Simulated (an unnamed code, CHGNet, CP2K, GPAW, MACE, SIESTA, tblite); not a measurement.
# Random start for liquid PbCl2 at 800 K (105 atoms) in CP2K

Wanted: CP2K inputs and outputs for random start for liquid PbCl2 at 800 K (105 atoms), checked against a plane-wave reference.

Method: the method is named at each step, in CP2K 2026.2.

### Step 1. The starting structure

The cell holds 105 atoms: 35 Pb and 70 Cl. Cell: a = 14.874 Å, b = 14.874 Å, c = 14.874 Å, α = 90.0°, β = 90.0°, γ = 90.0°. 105 atoms (35 Pb, 70 Cl) packed at random in a cube at 4.91 g/cm³ and pushed apart as soft spheres, cations and anions kept from their own kind; a start for melting by ab initio MD, not an equilibrated structure. The density is the measured one of the melt at 800 K (4.912 g/cm³). Then every atom was moved at random, 0.03 Å r.m.s. a Cartesian component.

The yardstick, on the same geometry:

```
method                 : Kohn-Sham DFT, PBE, PAW, plane waves (unnamed code); cutoff 420 eV, Γ point, fermi-dirac smearing of 0.05 eV; PAW set soft_2
r.m.s. force component : 1.322 eV/Å
longest force          : 5.191 eV/Å
pressure               : 7.239 GPa
SCF cycles             : 23
time                   : 2.5 min on 4 threads of Arm Neoverse V1, shared host
CPU time               : 9.7 min
```

### Step 2. PBE, DZVP-UZH, 350/50 Ry, diagonalisation

Method: Kohn-Sham DFT, PBE, GTH-PBE pseudopotentials, Gaussian and plane waves, DZVP-MOLOPT (UZH set), diagonalisation.

input.inp

```
&GLOBAL
  PROJECT cell
  RUN_TYPE ENERGY_FORCE
  PRINT_LEVEL LOW
&END GLOBAL
&FORCE_EVAL
  METHOD QS
  STRESS_TENSOR ANALYTICAL
  &DFT
    BASIS_SET_FILE_NAME BASIS_MOLOPT_UZH
    POTENTIAL_FILE_NAME POTENTIAL_UZH
    &MGRID
      CUTOFF 350
      REL_CUTOFF 50
    &END MGRID
    &QS
      EPS_DEFAULT 1.0E-12
    &END QS
    &SCF
      SCF_GUESS ATOMIC
      EPS_SCF 5.0E-06
      MAX_SCF 200
      ADDED_MOS 14
      &DIAGONALIZATION
        ALGORITHM STANDARD
      &END DIAGONALIZATION
      &SMEAR ON
        METHOD FERMI_DIRAC
        ELECTRONIC_TEMPERATURE [K] 580
      &END SMEAR
      &MIXING
        METHOD BROYDEN_MIXING
        ALPHA 0.3
        NBROYDEN 12
      &END MIXING
      &PRINT
        &RESTART OFF
        &END RESTART
      &END PRINT
    &END SCF
    &XC
      &XC_FUNCTIONAL PBE
      &END XC_FUNCTIONAL
    &END XC
    &PRINT
      &MULLIKEN ON
      &END MULLIKEN
      &HIRSHFELD ON
        SHAPE_FUNCTION DENSITY
      &END HIRSHFELD
      &MO ON
        EIGENVALUES T
        OCCUPATION_NUMBERS T
        MO_INDEX_RANGE 304 327
        &EACH
          QS_SCF 0
        &END EACH
        ADD_LAST NUMERIC
      &END MO
    &END PRINT
  &END DFT
  &SUBSYS
    &CELL
      A 14.87370 0.00000 0.00000
      B 0.00000 14.87370 0.00000
      C 0.00000 0.00000 14.87370
    &END CELL
    &COORD
      SCALED
      Pb 0.32034 0.82915 0.31946
      Pb 0.23162 0.99980 0.12535
      Pb 0.79288 0.35759 0.29398
      Pb 0.31942 0.55173 0.48295
      Pb 0.02965 0.15741 0.62381
      Pb 0.44461 0.07304 0.57247
      Pb 0.01857 0.66475 0.83167
      Pb 0.41633 0.77668 0.80991
      Pb 0.20967 0.95896 0.63949
      Pb 0.29530 0.37411 0.84558
      Pb 0.35710 0.44471 0.20788
      Pb 0.81693 0.33957 0.52759
      Pb 0.08144 0.99709 0.30503
      Pb 0.47129 0.99871 0.27776
      Pb 0.88462 0.56990 0.32383
      Pb 0.90963 0.10139 0.43531
      Pb 0.51450 0.44579 0.41466
      Pb 0.39895 0.09451 0.98654
      Pb 0.19661 0.13594 0.45282
      Pb 0.59302 0.53017 0.92834
      Pb 0.65658 0.73190 0.83225
      Pb 0.81162 0.73556 0.66018
      Pb 0.99119 0.88842 0.64702
      Pb 0.12316 0.42995 0.99232
      Pb 0.62006 0.19450 0.36506
      Pb 0.58060 0.27622 0.63112
      Pb 0.77611 0.03432 0.78197
      Pb 0.73093 0.99465 0.29129
      Pb 0.92995 0.75542 0.45693
      Pb 0.02310 0.79382 0.08747
      Pb 0.03335 0.14139 0.08204
      Pb 0.68470 0.48856 0.64614
      Pb 0.48743 0.63984 0.15860
      Pb 0.83520 0.44475 0.97944
      Pb 0.51683 0.69975 0.59940
      Cl 0.74626 0.97282 0.93313
      Cl 0.28203 0.76479 0.90256
      Cl 0.38581 0.75224 0.10788
      Cl 0.45642 0.67885 0.31414
      Cl 0.50917 0.19354 0.24637
      Cl 0.64167 0.77925 0.99472
      Cl 0.44286 0.97280 0.84315
      Cl 0.03459 0.51266 0.13385
      Cl 0.09169 0.21909 0.76070
      Cl 0.23383 0.96564 0.35534
      Cl 0.55792 0.57613 0.69445
      Cl 0.55547 0.80734 0.72523
      Cl 0.27430 0.15190 0.22409
      Cl 0.81660 0.44719 0.15855
      Cl 0.13660 0.59723 0.32004
      Cl 0.06562 0.83235 0.93561
      Cl 0.55656 0.42790 0.25252
      Cl 0.54779 0.89371 0.17850
      Cl 0.51394 0.15067 0.70412
      Cl 0.10040 0.03584 0.54092
      Cl 0.75640 0.17083 0.69568
[... 45 atom lines left out ...]
      Cl 0.82728 0.56559 0.67152
      Cl 0.27644 0.73070 0.44716
      Cl 0.83427 0.79182 0.81379
      Cl 0.33527 0.54944 0.65098
    &END COORD
    &KIND Pb
      BASIS_SET DZVP-MOLOPT-PBE-GTH-q4
      POTENTIAL GTH-PBE-q4
    &END KIND
    &KIND Cl
      BASIS_SET DZVP-MOLOPT-PBE-GTH-q7
      POTENTIAL GTH-PBE-q7
    &END KIND
  &END SUBSYS
  &PRINT
    &FORCES ON
    &END FORCES
    &STRESS_TENSOR ON
    &END STRESS_TENSOR
  &END PRINT
&END FORCE_EVAL
```

Launch:

```sh
OMP_NUM_THREADS=1 mpirun -np 4 cp2k.psmp -i input.inp > output.txt
```

Numbers of over 12 decimals in the logs are rounded to 6 here.

The program printed:

```text
CP2K| version string:                                       CP2K version 2026.2
 CP2K| Input file name                                                 input.inp
 GLOBAL| Basis set file name                                    BASIS_MOLOPT_UZH
 GLOBAL| Potential file name                                       POTENTIAL_UZH
 GLOBAL| Run type                                                   ENERGY_FORCE
 GLOBAL| Total number of message passing processes                             4
 GLOBAL| Number of threads for this process                                    1
 TOTAL NUMBERS AND MAXIMUM NUMBERS
  Total number of            - Atomic kinds:                                   2
                             - Atoms:                                        105
                             - Shell sets:                                   105
                             - Shells:                                       525
                             - Primitive Cartesian functions:                420
                             - Cartesian basis functions:                   1470
                             - Spherical basis functions:                   1365
  Maximum angular momentum of- Orbital basis functions:                        2
                             - Local part of the GTH pseudopotential:          0
                             - Non-local part of the GTH pseudopotential:      4
 SCF PARAMETERS         Density guess:                                    ATOMIC
                        max_scf:                                             200
                        eps_scf:                                        5.00E-06
                        added MOs                                        14    0
                        Mixing method:                            BROYDEN_MIXING
                                                charge density mixing in g-space
                        Smear method:                                FERMI_DIRAC
                        Electronic temperature [K]:                        580.0
                        Electronic temperature [a.u.]:                  1.84E-03
                        Accuracy threshold:                             1.00E-10
 Extrapolation method: initial_guess
 Number of electrons:                                                        630
 Number of occupied orbitals:                                                315
 Number of molecular orbitals:                                               329
 Number of orbital functions:                                               1365
 Number of independent orbital functions:                                   1365
 SCF WAVEFUNCTION OPTIMIZATION
  Step     Update method      Convergence         Total energy    Change
     1 NoMix/Diag. 0.30E+00     1.19912608     -1174.8770216197 -1.17E+03
     2 Broy./Diag. 0.30E+00     0.91845834     -1142.7506852815  3.21E+01
 *** the last MO => Add more MOs for proper smearing.                   ***
     3 Broy./Diag. 0.30E+00     1.53163006     -1166.3139500387 -2.36E+01
     4 Broy./Diag. 0.30E+00     1.49990233     -1183.7311303653 -1.74E+01
[...]
*** the last MO => Add more MOs for proper smearing.                   ***
[...]
*** the last MO => Add more MOs for proper smearing.                   ***
[...]
*** the last MO => Add more MOs for proper smearing.                   ***
    29 Broy./Diag. 0.30E+00     0.00000923     -1172.8950790319 -8.76E-06
 *** the last MO => Add more MOs for proper smearing.                   ***
    30 Broy./Diag. 0.30E+00     0.00000246     -1172.8950709538  8.08E-06
  *** SCF run converged in    30 steps ***
  Electronic density on regular grids:       -630.0000000000       -0.0000000000
  Core density on regular grids:              629.9999999988       -0.0000000012
  Total charge density on r-space grids:       -0.0000000012
  Total charge density g-space grids:          -0.0000000012
  Overlap energy of the core charge distribution:               4.42375e-07
  Self energy of the core charge distribution:              -2608.610035
  Core Hamiltonian energy:                                    598.654394
  Hartree energy:                                            1076.692838
  Exchange-correlation energy:                               -239.616206
  Electronic entropic energy:                                  -0.016062
  Fermi energy:                                                 0.057716
  Total energy:                                             -1172.895071
  Total energy (extrapolated to T->0):                      -1172.887040
 MO| EIGENVALUES AND OCCUPATION NUMBERS
 MO|
 MO|  Index      Eigenvalue [a.u.]        Eigenvalue [eV]             Occupation
 MO|    304               0.045111               1.227521               1.997911
 MO|    305               0.046546               1.266582               1.995441
 MO|    306               0.047344               1.288285               1.992971
[...]
MO|    326               0.089732               2.441732               0.000000
 MO|    327               0.094917               2.582819               0.000000
 MO| Sum:                                                             630.000000
 MO| E(Fermi):            0.057716 a.u.          1.570540 eV
 !-----------------------------------------------------------------------------!
                     Mulliken Population Analysis
 #  Atom  Element  Kind  Atomic population                           Net charge
       1     Pb       1          3.220869                              0.779131
       2     Pb       1          3.484715                              0.515285
       3     Pb       1          3.314508                              0.685492
[...]
104     Cl       2          7.316619                             -0.316619
     105     Cl       2          7.347719                             -0.347719
 # Total charge                            630.000000                 -0.000000
 !-----------------------------------------------------------------------------!
 !-----------------------------------------------------------------------------!
                           Hirshfeld Charges
  #Atom  Element  Kind  Ref Charge     Population                    Net charge
      1       Pb     1       4.000          3.577                         0.423
      2       Pb     1       4.000          3.706                         0.294
      3       Pb     1       4.000          3.638                         0.362
[...]
104       Cl     2       7.000          7.114                        -0.114
    105       Cl     2       7.000          7.216                        -0.216
  Total Charge                                                            0.000
 !-----------------------------------------------------------------------------!
 ENERGY| Total FORCE_EVAL ( QS ) energy [hartree]          -1172.895078
 FORCES| Atomic forces [hartree/bohr]
 FORCES|   Atom     x               y               z               |f|
 FORCES|      1  4.82761317E-02 -5.67951341E-02 -2.35024052E-02   7.81577584E-02
 FORCES|      2  1.05085779E-01  3.17453994E-02 -3.42038602E-04   1.09776630E-01
 FORCES|      3  1.11694297E-02  1.27325742E-02  2.98788319E-02   3.43455849E-02
[...]
FORCES|    104  1.88484109E-02  2.18643646E-02  4.21058158E-02   5.10510799E-02
 FORCES|    105  8.68623008E-03  1.17826646E-02  1.24923024E-02   1.92442043E-02
 FORCES| Sum    -1.18362170E-05  9.57104813E-06  6.17234583E-06
 FORCES| Total atomic force                                       1.64255547E-05
 STRESS| Analytical stress tensor [bar]
 STRESS|                        x                   y                   z
 STRESS|      x        8.76113965777E+04  -6.85863327539E+03   1.67847481837E+03
 STRESS|      y       -6.85863327539E+03   7.60555710541E+04  -2.75036411550E+03
 STRESS|      z        1.67847481837E+03  -2.75036411550E+03   8.16150490929E+04
 STRESS| 1/3 Trace                                             8.17606722415E+04
```

Banners, paths, timers and routine set-up lines are dropped from the logs unmarked, and long logs keep their key lines alone; longer cuts are marked.

Compared with the plane-wave run:

```
r.m.s. force component                  : 1.439 eV/Å
r.m.s. difference of force components   : 141.1 meV/Å
longest difference of force vectors     : 459.6 meV/Å
force difference over r.m.s. force      : 10.67 %
slope of forces against the reference's : 1.087
correlation of force components         : 0.9984
pressure                                : 8.176 GPa
pressure difference                     : 0.9371 GPa
```

Length of the force difference by element (eV/Å):

| element | atoms | mean | most |
| --- | --- | --- | --- |
| Cl | 70 | 0.21 | 0.39 |
| Pb | 35 | 0.25 | 0.46 |

The surroundings of Pb17, which has 4 bonded neighbours where the commonest count for Pb is 3, nearest first, numbered as they follow in the input and with coordinates relative to it.

| atom | x | y | z | distance (Å) | bonds | Hirshfeld charge (e) | Fx | Fy | Fz (eV/Å) |
| --- | --- | --- | --- | --- | --- | --- | --- | --- | --- |
| Pb17 | 0.00 | 0.00 | 0.00 | 0.00 | 4 | 0.36 | -2.64 | 2.79 | -0.96 |
| Cl90 | 0.26 | -2.27 | 0.84 | 2.43 | 3 | -0.05 | -1.91 | -1.24 | 0.07 |
| Cl52 | 0.63 | -0.27 | -2.41 | 2.51 | 2 | -0.14 | 0.68 | -0.24 | -0.62 |
| Cl64 | 2.32 | 0.51 | 1.01 | 2.58 | 3 | -0.11 | 1.32 | 0.42 | -2.65 |
| Cl66 | -2.33 | -1.60 | -1.16 | 3.06 | 2 | -0.17 | 0.22 | -0.52 | 1.08 |
| Pb4 | -2.90 | 1.58 | 1.02 | 3.45 | 3 | 0.32 | 0.35 | -0.15 | -0.72 |
| Pb11 | -2.34 | -0.02 | -3.08 | 3.87 | 4 | 0.46 | -1.27 | 0.64 | -1.14 |
| Cl39 | -0.86 | 3.47 | -1.50 | 3.87 | 2 | -0.20 | -0.21 | 0.39 | 2.75 |
| Pb25 | 1.57 | -3.74 | -0.74 | 4.12 | 5 | 0.29 | -0.33 | 0.70 | -2.36 |
| Pb26 | 0.98 | -2.52 | 3.22 | 4.21 | 3 | 0.36 | 1.83 | 2.13 | 3.17 |
| Cl78 | 3.01 | 2.50 | -1.57 | 4.22 | 1 | -0.27 | -0.03 | 0.01 | 0.18 |
| Pb32 | 2.53 | 0.64 | 3.44 | 4.32 | 4 | 0.31 | 0.80 | -3.31 | 2.56 |
| Cl74 | -2.83 | -2.27 | 2.48 | 4.39 | 0 | -0.37 | -0.01 | -0.94 | -0.02 |

Forces lie 11 % from the reference's.

Mean charges by element (e), by run and scheme:

| run | scheme | Pb | Cl |
| --- | --- | --- | --- |
| reference | Löwdin | +0.71 | -0.29 |
| CP2K PBE, DZVP-UZH, 350/50 Ry, diagonalisation | Mulliken | +0.69 | -0.34 |
| CP2K PBE, DZVP-UZH, 350/50 Ry, diagonalisation | Hirshfeld | +0.37 | -0.18 |

The reference's Löwdin charges lack the electrons that the projection spills, 0.042 e an atom on average.

### Step 3. Summary of results

```
force difference from the reference : CP2K PBE, DZVP-UZH, 350/50 Ry, diagonalisation, 11 %
```

The PBE run in local orbitals differs by 11 % (CP2K PBE, DZVP-UZH, 350/50 Ry, diagonalisation); basis, grid and potentials can all enter. Charges hang on scheme and program or settings: among these rows the mean for Pb runs from +0.37 to +0.71 e. The potentials hold different valence shells: 980 electrons in the reference, 630 in CP2K with DZVP-UZH; this bears on differences. The reference's pressure of 7.2 GPa belongs to a cell and atoms that aren't relaxed at this level. The electronic-structure runs sample only Γ, in a cell whose shortest periodic width is 15 Å, which is coarse for a cell with partly filled levels. Spin–orbit coupling is left out, which matters for the levels of the heavy elements.

[Also dropped from logs without a mark: logging warnings of Python, and SIESTA's first energy breakdown and zero terms.]

[Logs are printed without paths, hosts, clocks, repeated set-up lines and the standing remarks that a program may print on its own settings, such as how far it seeks lower states.]

[Hosts, paths, dates, database ids (printed as entryN), source tags and the programs' standing remarks are cut or masked in the printed files.]
